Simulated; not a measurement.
# Sr2C (built on the sites of a database entry of Be2C): cost and accuracy of phonon frequencies, part 3 of 4

Wanted: the same phonon run on Sr2C (built on the sites of a database entry of Be2C) at several levels of theory.

DFT PBEsol, scalar-relativistic, plane waves, PAW (the session's first sound run).

So far, highest frequency on the path or at a solved wavevector (cm⁻¹): step 5 (phonons at this level, cutoff 420 eV, spin none) 331.

The structure was built from a prototype and need not be the compound's stable phase.

## Step 9: Phonons at this level, cutoff 420 eV, spin none (run 3)

Level of this step: DFT PBE, scalar-relativistic, plane waves, PAW.

Phonons at this level's own cell.

The input, input.yaml:

```yaml
crystal:
  lattice:
    - [0.0, 3.3738482736, 3.3738482736]
    - [3.3738482736, 0.0, 3.3738482736]
    - [3.3738482736, 3.3738482736, 0.0]
  atoms:
    - { symbol: Sr, position: [0.25, 0.25, 0.25] }
    - { symbol: Sr, position: [0.75, 0.75, 0.75] }
    - { symbol: C, position: [0.0, 0.0, 0.0] }
kpoints:
  mp_grid: { grid: [12, 12, 12] }
hamiltonian:
  xc: pbe
scf:
  occupations: { method: methfessel_paxton, width: 0.2 }
output:
  eigenvalues: true
phonons:
  method: dfpt
  qmesh: [2, 2, 2]
  temperatures: { t_max: 1000, t_step: 50 }
  qpath:
    path:
      - [[0.0, 0.0, 0.0], [0.5, 0.0, 0.5], [0.625, 0.25, 0.625]]
      - [[0.375, 0.375, 0.75], [0.0, 0.0, 0.0], [0.5, 0.5, 0.5], [0.5, 0.25, 0.75], [0.5, 0.0, 0.5]]
    npoints: 10
```

The run is started by

```sh
dft run input.yaml --threads 8 --pin off --max-ram 14336MiB --backend cpu --events-out ev --progress --plain --runs-dir out
```

Numbers of over 12 decimals in the logs are rounded to 6 here.

Output:

```text
[...]
Crystal: 3 atoms, lattice volume = 76.808 Å³
Basis set: ecut = 420 eV, 1459 PW (Γ), exchange–correlation on 64×64×64 points (8 copies of the dense FFT grid, shifted against one another)
Bands: 16, of which v1, the nominal top of the filled ones, is band 12 counted from 1 (11 counted from 0)
Symmetry: 48 space group operations
k-points: 72 of 1728
[...]
k-point 71: bands = [... 8 lower, 0.5477, 7.0954, 7.0954, 8.1178, 8.2531, 10.8451, 10.8451, 12.0238]
[...]
ASR residual: 2.491e-5 → 0.000e0 eV/Å²; symmetrization residual: 1.895e-7 eV/Å²
  ASR residual per site (eV/Å²): 2.70e-6 2.70e-6 2.49e-5
  Γ frequencies (cm⁻¹): 0.00 0.00 0.00 127.69 127.69 127.69 166.57 166.57 166.57
--- Phonons (arbitrary-q DFPT): 3 irreducible q on the 2×2×2 mesh ---
[...]
interpolated dispersion: 62 rows × 9 modes
[...]
[key lines of the parts left out:]
SCF converged after 10 iterations
Free energy (F): -7337.519630 eV
Fermi energy:    8.176402 eV
```

Wall time 65 s (8 threads of Arm Neoverse N1, shared host); peak memory 1.6 GiB; 8.2 min of CPU time.

Patterns of degenerate modes are one choice out of their space. Modes at Γ, with each element's share of the kinetic energy:

```csv
mode,frequency (cm⁻¹),symmetry,Sr %,C %
1,0.0,acoustic,94,6
2,0.0,acoustic,94,6
3,0.0,acoustic,94,6
4,127.7,T2g,100,0
5,127.7,T2g,100,0
6,127.7,T2g,100,0
7,166.6,T1u,6,94
8,166.6,T1u,6,94
9,166.6,T1u,6,94
```

Displacements in mode 5 (127.7 cm⁻¹), the largest set to 1:
```
Sr1 -0.82  0.86  1.00
Sr2  0.82 -0.86 -1.00
C3   0.00  0.00  0.00
```

Displacements in mode 7 (166.6 cm⁻¹), the largest set to 1:
```
Sr1  0.03  0.01 -0.07
Sr2  0.03  0.01 -0.07
C3  -0.44 -0.09  1.00
```

The highest optical mode at the zone centre (no LO-TO term) is 166.6 cm⁻¹, -36.7 cm⁻¹ against the base run, at a volume +6.0 % from the base. Acoustic zeros apart, the lowest mode solved is imaginary, 47.0i cm⁻¹, so the energy falls along it.

## Step 10: Relaxation at the next level, cutoff 250 eV, spin none

This rung keeps the level and lowers the cutoff, to see what a cheap basis costs in accuracy. The cell is relaxed at this level first, starting from the base cell; the level goes from PBEsol, PAW to PBEsol, PAW, 250 eV, with a cutoff of 250 eV.

This step: DFT PBEsol, scalar-relativistic, plane waves, PAW.

The input, input.yaml:

```yaml
crystal:
  lattice:
    - [0.0, 3.3085154113, 3.3085154113]
    - [3.3085154113, 0.0, 3.3085154113]
    - [3.3085154113, 3.3085154113, 0.0]
  atoms:
    - { symbol: Sr, position: [0.25, 0.25, 0.25] }
    - { symbol: Sr, position: [0.75, 0.75, 0.75] }
    - { symbol: C, position: [0.0, 0.0, 0.0] }
kpoints:
  mp_grid: { grid: [12, 12, 12] }
hamiltonian:
  xc: pbesol
scf:
  occupations: { method: methfessel_paxton, width: 0.2 }
output:
  forces: true
  stress: true
  eigenvalues: true
basis:
  ecutwfc: 250.0
relax:
  adjacent_minimum: "off"
  f_tol: 0.001
  max_steps: 60
  cell: { stress_tol: 0.01 }
```

Output:

```text
Warning: basis.ecutwfc = 250 eV is below the records' recommended 420 eV, and the density's cutoff is lower with it unless basis.ecutrho_ratio is high enough to keep the records' density cutoff: compare with a run at a higher cutoff
[...]
Crystal: 3 atoms, lattice volume = 72.432 Å³
[...]
k-point 71: bands = [... 8 lower, 0.9748, 7.6040, 7.6040, 8.5690, 8.8672, 11.4558, 11.4558, 12.7078]
--- Relaxed structure (6 steps of the walk, 5 accepted, 3 SCFs on fresh bases) ---
[...]
cell:  # Å, volume = 72.0099 Å³
    - [0, 3.302079, 3.302079]
    - [3.302079, 0, 3.302079]
    - [3.302079, 3.302079, 0]
  atoms:
    - { symbol: Sr, position: [0.25, 0.25, 0.25] }
    - { symbol: Sr, position: [0.75, 0.75, 0.75] }
    - { symbol: C, position: [0, 0, 0] }
[key lines of the parts left out:]
SCF converged after 7 iterations
Free energy (F): -7228.868926 eV
Fermi energy:    8.710764 eV
P = ⅓ Tr σ = -0.0019 GPa (-0.019 kbar)
```

Wall time 5.5 s (8 threads); peak memory 0.35 GiB.

Step by step:

```
step  energy less that of the first step (eV)  largest force component (eV/Å)  pressure (GPa)  volume (Å³)
   1                                   0.0000                          0.0000           -0.21        72.43
   2                                  -0.0184                          0.0000            0.27        71.82
   3                                  -0.0084                          0.0000            0.00        72.16
  4*                                  -0.0001                          0.0000           -0.08        72.16
   5                                  -0.0032                          0.0000           -0.01        72.06
   6                                  -0.0039                          0.0000            0.00        72.03
  7*                                   0.0001                          0.0000           -0.02        72.03
   8                                  -0.0007                          0.0000            0.00        72.01
  9*                                   0.0007                          0.0000            0.00        72.01
```

Relaxation steps marked * repeat the geometry before them on a plane-wave basis chosen anew for their cell, so energy and pressure can jump there. Relaxation step 2 was tried and not accepted.

The run keeps the 48 symmetry operations that it works with, so distortions that break them were not tested.

| conventional cell, symmetrised | before | after | change |
| --- | --- | --- | --- |
| a (Å) | 6.617 | 6.604 | -0.2 % |
| b (Å) | 6.617 | 6.604 | -0.2 % |
| c (Å) | 6.617 | 6.604 | -0.2 % |
| volume (Å³/atom) | 24.14 | 24.00 | -0.6 % |

The relaxed structure:

```
Sr C
1.0
     0.00000    3.30208    3.30208
     3.30208    0.00000    3.30208
     3.30208    3.30208    0.00000
Sr C
2 1
Cartesian
  1.6510 1.6510 1.6510
  4.9531 4.9531 4.9531
  0.0000 0.0000 0.0000
```

The volume is 24.00 Å³/atom, -0.6 % against the base level.

The cell shrank by 0.6 % in volume.

## Step 11: Phonons at this level, cutoff 250 eV, spin none

Phonons at this level's own cell.

The input, input.yaml:

```yaml
crystal:
  lattice:
    - [0.0, 3.3020791333, 3.3020791333]
    - [3.3020791333, 0.0, 3.3020791333]
    - [3.3020791333, 3.3020791333, 0.0]
  atoms:
    - { symbol: Sr, position: [0.25, 0.25, 0.25] }
    - { symbol: Sr, position: [0.75, 0.75, 0.75] }
    - { symbol: C, position: [0.0, 0.0, 0.0] }
kpoints:
  mp_grid: { grid: [12, 12, 12] }
hamiltonian:
  xc: pbesol
scf:
  occupations: { method: methfessel_paxton, width: 0.2 }
output:
  eigenvalues: true
basis:
  ecutwfc: 250.0
phonons:
  method: dfpt
  qmesh: [2, 2, 2]
  temperatures: { t_max: 1000, t_step: 50 }
  qpath:
    path:
      - [[0.0, 0.0, 0.0], [0.5, 0.0, 0.5], [0.625, 0.25, 0.625]]
      - [[0.375, 0.375, 0.75], [0.0, 0.0, 0.0], [0.5, 0.5, 0.5], [0.5, 0.25, 0.75], [0.5, 0.0, 0.5]]
    npoints: 10
```

Output:

```text
[...]
Crystal: 3 atoms, lattice volume = 72.010 Å³
Basis set: ecut = 250 eV, 645 PW (Γ), exchange–correlation on 50×50×50 points (8 copies of the dense FFT grid, shifted against one another)
Bands: 16, of which v1, the nominal top of the filled ones, is band 12 counted from 1 (11 counted from 0)
Symmetry: 48 space group operations
k-points: 72 of 1728
[...]
k-point 71: bands = [... 8 lower, 0.9748, 7.6040, 7.6040, 8.5690, 8.8672, 11.4558, 11.4558, 12.7078]
[...]
ASR residual: 1.451e-5 → 0.000e0 eV/Å²; symmetrization residual: 7.031e-7 eV/Å²
  ASR residual per site (eV/Å²): 1.34e-5 1.34e-5 1.45e-5
  Γ frequencies (cm⁻¹): 0.00 0.00 0.00 127.77 127.77 127.77 200.98 200.98 200.98
--- Phonons (arbitrary-q DFPT): 3 irreducible q on the 2×2×2 mesh ---
[...]
interpolated dispersion: 62 rows × 9 modes
[...]
[key lines of the parts left out:]
SCF converged after 9 iterations
Free energy (F): -7228.868926 eV
Fermi energy:    8.710764 eV
```

The job ended after 32 s (8 threads; peak memory 0.95 GiB; 3.9 min of CPU time).

The highest optical mode at the zone centre (no LO-TO term) is 201.0 cm⁻¹, -2.2 cm⁻¹ against the base run, at a volume -0.6 % from the base. Acoustic zeros apart, the lowest mode solved is imaginary, 40.3i cm⁻¹, so the energy falls along it.

## Step 12: Relaxation at the next level, cutoff 420 eV, spin none (run 3)

revPBE binds more weakly than PBE, so it marks the soft end of the GGA family. The cell is relaxed at this level first, starting from the base cell; the level goes from PBEsol, PAW to revPBE, PAW.

This step: DFT revPBE, scalar-relativistic, plane waves, PAW.

The input, input.yaml:

```yaml
crystal:
  lattice:
    - [0.0, 3.3085154113, 3.3085154113]
    - [3.3085154113, 0.0, 3.3085154113]
    - [3.3085154113, 3.3085154113, 0.0]
  atoms:
    - { symbol: Sr, position: [0.25, 0.25, 0.25] }
    - { symbol: Sr, position: [0.75, 0.75, 0.75] }
    - { symbol: C, position: [0.0, 0.0, 0.0] }
kpoints:
  mp_grid: { grid: [12, 12, 12] }
hamiltonian:
  xc: revpbe
scf:
  occupations: { method: methfessel_paxton, width: 0.2 }
output:
  forces: true
  stress: true
  eigenvalues: true
relax:
  adjacent_minimum: "off"
  f_tol: 0.001
  max_steps: 60
  cell: { stress_tol: 0.01 }
```

Output:

```text
[...]
Crystal: 3 atoms, lattice volume = 72.432 Å³
Basis set: ecut = 420 eV, 1411 PW (Γ), exchange–correlation on 64×64×64 points (8 copies of the dense FFT grid, shifted against one another)
Bands: 16, of which v1, the nominal top of the filled ones, is band 12 counted from 1 (11 counted from 0)
Symmetry: 48 space group operations
[...]
k-points: 72 of 1728
[...]
k-point 71: bands = [... 8 lower, 0.2580, 6.8544, 6.8544, 7.8702, 7.9906, 10.5785, 10.5785, 11.7016]
--- Relaxed structure (5 steps of the walk, 5 accepted, 2 SCFs on fresh bases) ---
[...]
cell:  # Å, volume = 79.6314 Å³
    - [0, 3.414691, 3.414691]
    - [3.414691, 0, 3.414691]
    - [3.414691, 3.414691, 0]
  atoms:
    - { symbol: Sr, position: [0.250000, 0.250000, 0.25] }
    - { symbol: Sr, position: [0.750000, 0.750000, 0.750000] }
    - { symbol: C, position: [0, 0, 0] }
[key lines of the parts left out:]
SCF converged after 6 iterations
Free energy (F): -7348.061388 eV
Fermi energy:    7.918563 eV
P = ⅓ Tr σ = 0.0018 GPa (0.018 kbar)
```

Elapsed: 10 s, on 8 threads; peak memory 0.47 GiB.

The steps of the relaxation:

```csv
step,energy less that of the first step (eV),largest force component (eV/Å),pressure (GPa),volume (Å³)
1,0.0000,0.0000,3.60,72.43
2,-0.0527,0.0000,-1.45,83.26
3,-0.0713,0.0000,-0.15,79.84
4,-0.0716,0.0000,0.01,79.46
5*,-0.0754,0.0000,0.07,79.46
6,-0.0754,0.0000,0.00,79.63
7*,-0.0755,0.0000,0.00,79.63
```

Relaxation steps marked * repeat the geometry before them on a plane-wave basis chosen anew for their cell, so energy and pressure can jump there.

The run keeps the 48 symmetry operations that it works with, so distortions that break them were not tested.

```
conventional cell, symmetrised  before  after  change
                         a (Å)   6.617  6.829  +3.2 %
                         b (Å)   6.617  6.829  +3.2 %
                         c (Å)   6.617  6.829  +3.2 %
              volume (Å³/atom)   24.14  26.54  +9.9 %
```

The relaxed structure:

```xyz
3
Lattice="0.0000 3.4147 3.4147 3.4147 0.0000 3.4147 3.4147 3.4147 0.0000" Properties=species:S:1:pos:R:3 pbc="T T T"
Sr    1.7073    1.7073    1.7073
Sr    5.1220    5.1220    5.1220
C     0.0000    0.0000    0.0000
```

The volume is 26.54 Å³/atom, +9.9 % against the base level.

The cell grew by 9.9 % in volume.

## Step 13: Phonons at this level, cutoff 420 eV, spin none (run 4)

Phonons at this level's own cell.

The input, input.yaml:

```yaml
crystal:
  lattice:
    - [0.0, 3.4146910613, 3.4146910613]
    - [3.4146910613, 0.0, 3.4146910613]
    - [3.4146910613, 3.4146910613, 0.0]
  atoms:
    - { symbol: Sr, position: [0.25, 0.25, 0.25] }
    - { symbol: Sr, position: [0.75, 0.75, 0.75] }
    - { symbol: C, position: [0.0, 0.0, 0.0] }
kpoints:
  mp_grid: { grid: [12, 12, 12] }
hamiltonian:
  xc: revpbe
scf:
  occupations: { method: methfessel_paxton, width: 0.2 }
output:
  eigenvalues: true
phonons:
  method: dfpt
  qmesh: [2, 2, 2]
  temperatures: { t_max: 1000, t_step: 50 }
  qpath:
    path:
      - [[0.0, 0.0, 0.0], [0.5, 0.0, 0.5], [0.625, 0.25, 0.625]]
      - [[0.375, 0.375, 0.75], [0.0, 0.0, 0.0], [0.5, 0.5, 0.5], [0.5, 0.25, 0.75], [0.5, 0.0, 0.5]]
    npoints: 10
```

Output:

```text
[...]
Crystal: 3 atoms, lattice volume = 79.631 Å³
Basis set: ecut = 420 eV, 1471 PW (Γ), exchange–correlation on 72×72×72 points (8 copies of the dense FFT grid, shifted against one another)
Bands: 16, of which v1, the nominal top of the filled ones, is band 12 counted from 1 (11 counted from 0)
Symmetry: 48 space group operations
k-points: 72 of 1728
[...]
k-point 71: bands = [... 8 lower, 0.2580, 6.8544, 6.8544, 7.8702, 7.9906, 10.5785, 10.5785, 11.7016]
[...]
ASR residual: 2.378e-5 → 0.000e0 eV/Å²; symmetrization residual: 4.160e-7 eV/Å²
  ASR residual per site (eV/Å²): 1.31e-5 1.31e-5 2.38e-5
  Γ frequencies (cm⁻¹): 0.00 0.00 0.00 126.97 126.97 126.97 145.43 145.43 145.43
--- Phonons (arbitrary-q DFPT): 3 irreducible q on the 2×2×2 mesh ---
[...]
interpolated dispersion: 62 rows × 9 modes
[...]
[key lines of the parts left out:]
SCF converged after 9 iterations
Free energy (F): -7348.061388 eV
Fermi energy:    7.918563 eV
```

Run time: 76 s. Hardware: 8 threads; peak memory 1.6 GiB; 9.7 min of CPU time.

The highest optical mode at the zone centre (no LO-TO term) is 145.4 cm⁻¹, -57.8 cm⁻¹ against the base run, at a volume +9.9 % from the base. Acoustic zeros apart, the lowest mode solved is imaginary, 50.4i cm⁻¹, so the energy falls along it.

## Step 14: Relaxation at the next level, cutoff 420 eV, spin spin-orbit

PBE is the common GGA; it tends to give cells a little large. Spin-orbit coupling is switched on, since it can soften modes where heavy elements set the states near the gap or the Fermi level. The cell is relaxed at this level first, starting from the base cell; the level goes from PBEsol, PAW to PBE+SOC, PAW. More than one thing changes, so a shift can't be laid on one alone.

This step: DFT PBE, spin-orbit coupling, plane waves, PAW.

The input, input.yaml:

```yaml
crystal:
  lattice:
    - [0.0, 3.3085154113, 3.3085154113]
    - [3.3085154113, 0.0, 3.3085154113]
    - [3.3085154113, 3.3085154113, 0.0]
  atoms:
    - { symbol: Sr, position: [0.25, 0.25, 0.25] }
    - { symbol: Sr, position: [0.75, 0.75, 0.75] }
    - { symbol: C, position: [0.0, 0.0, 0.0] }
kpoints:
  mp_grid: { grid: [12, 12, 12] }
hamiltonian:
  xc: pbe
  pseudopotentials: { kind: paw_fr }
scf:
  occupations: { method: methfessel_paxton, width: 0.2 }
output:
  forces: true
  stress: true
  eigenvalues: true
magnetization:
  noncollinear: true
  spin_orbit: true
relax:
  adjacent_minimum: "off"
  f_tol: 0.001
  max_steps: 60
  cell: { stress_tol: 0.01 }
```

Output:

```text
[...]
non-collinear run that drives no moment, with spin-orbit: no starting moment large enough to seed its density (crystal.atoms[].spin), no starting occupations that ask for one, no magnetisation constraint and no magnetic field, so the semilocal B_xc is pinned to zero
Crystal: 3 atoms, lattice volume = 72.432 Å³
[...]
--- Relaxed structure (5 steps of the walk, 5 accepted, 2 SCFs on fresh bases) ---
[...]
cell:  # Å, volume = 76.7950 Å³
    - [0, 3.373657, 3.373657]
    - [3.373657, 0, 3.373657]
    - [3.373657, 3.373657, 0]
  atoms:
    - { symbol: Sr, position: [0.25, 0.25, 0.25] }
    - { symbol: Sr, position: [0.75, 0.75, 0.75] }
    - { symbol: C, position: [0, 0, 0] }
[key lines of the parts left out:]
SCF converged after 6 iterations
Magnetization: |M| = 0.0000 μB,  M = (+0.0000, +0.0000, +0.0000) μB
Free energy (F): -7338.743248 eV
Fermi energy:    8.178936 eV
P = ⅓ Tr σ = 0.0010 GPa (0.010 kbar)
```

Run time: 48 s. Hardware: 8 threads; peak memory 0.82 GiB.

The volume is 25.60 Å³/atom, +6.0 % against the base level.

## Step 15: Phonons at this level, cutoff 420 eV, spin spin-orbit

Phonons at this level's own cell.

input.yaml, the sections that differ from step 14:

```yaml
crystal:
  lattice:
    - [0.0, 3.373656737, 3.373656737]
    - [3.373656737, 0.0, 3.373656737]
    - [3.373656737, 3.373656737, 0.0]
  atoms:
    - { symbol: Sr, position: [0.25, 0.25, 0.25] }
    - { symbol: Sr, position: [0.75, 0.75, 0.75] }
    - { symbol: C, position: [0.0, 0.0, 0.0] }
output:
  eigenvalues: true
phonons:
  method: dfpt
  qmesh: [2, 2, 2]
  temperatures: { t_max: 1000, t_step: 50 }
  qpath:
    path:
      - [[0.0, 0.0, 0.0], [0.5, 0.0, 0.5], [0.625, 0.25, 0.625]]
      - [[0.375, 0.375, 0.75], [0.0, 0.0, 0.0], [0.5, 0.5, 0.5], [0.5, 0.25, 0.75], [0.5, 0.0, 0.5]]
    npoints: 10
# kpoints, hamiltonian, scf, magnetization: as in step 14
# relax: removed
```

Output:

```text
[...]
Crystal: 3 atoms, lattice volume = 76.795 Å³
Basis set: ecut = 420 eV, 1459 PW (Γ), exchange–correlation on 64×64×64 points (8 copies of the dense FFT grid, shifted against one another)
Bands: 32, of which v1, the nominal top of the filled ones, is band 24 counted from 1 (23 counted from 0)
Symmetry: 48 space group operations + 48 with time reversal
[...]
ASR residual: 2.617e-5 → 0.000e0 eV/Å²; symmetrization residual: 3.151e-7 eV/Å²
  ASR residual per site (eV/Å²): 2.08e-5 2.08e-5 2.62e-5
  Γ frequencies (cm⁻¹): 0.00 0.00 0.00 127.73 127.73 127.73 166.97 166.97 166.97
--- Phonons (arbitrary-q DFPT): 3 irreducible q on the 2×2×2 mesh ---
[...]
interpolated dispersion: 62 rows × 9 modes
[...]
[key lines of the parts left out:]
SCF converged after 13 iterations
Magnetization: |M| = 0.0000 μB,  M = (+0.0000, +0.0000, +0.0000) μB
Free energy (F): -7338.743248 eV
Fermi energy:    8.178936 eV
```

It took 5.5 min on 8 threads; peak memory 4.8 GiB; 43 min of CPU time.

Patterns of degenerate modes are one choice out of their space. Modes at Γ, with each element's share of the kinetic energy:

| mode | frequency (cm⁻¹) | symmetry | Sr % | C % |
| --- | --- | --- | --- | --- |
| 1 | 0.0 | acoustic | 94 | 6 |
| 2 | 0.0 | acoustic | 94 | 6 |
| 3 | 0.0 | acoustic | 94 | 6 |
| 4 | 127.7 | T2g | 100 | 0 |
| 5 | 127.7 | T2g | 100 | 0 |
| 6 | 127.7 | T2g | 100 | 0 |
| 7 | 167.0 | T1u | 6 | 94 |
| 8 | 167.0 | T1u | 6 | 94 |
| 9 | 167.0 | T1u | 6 | 94 |

The highest optical mode at the zone centre (no LO-TO term) is 167.0 cm⁻¹, -36.2 cm⁻¹ against the base run, at a volume +6.0 % from the base. Acoustic zeros apart, the lowest mode solved is imaginary, 47.0i cm⁻¹, so the energy falls along it.

[end of part 3 of 4]

[Logs are printed without paths, hosts, clocks, repeated set-up lines and the standing remarks that a program may print on its own settings, such as how far it seeks lower states.]

[Hosts, paths, dates, database ids (printed as entryN), source tags and the programs' standing remarks are cut or masked in the printed files.]
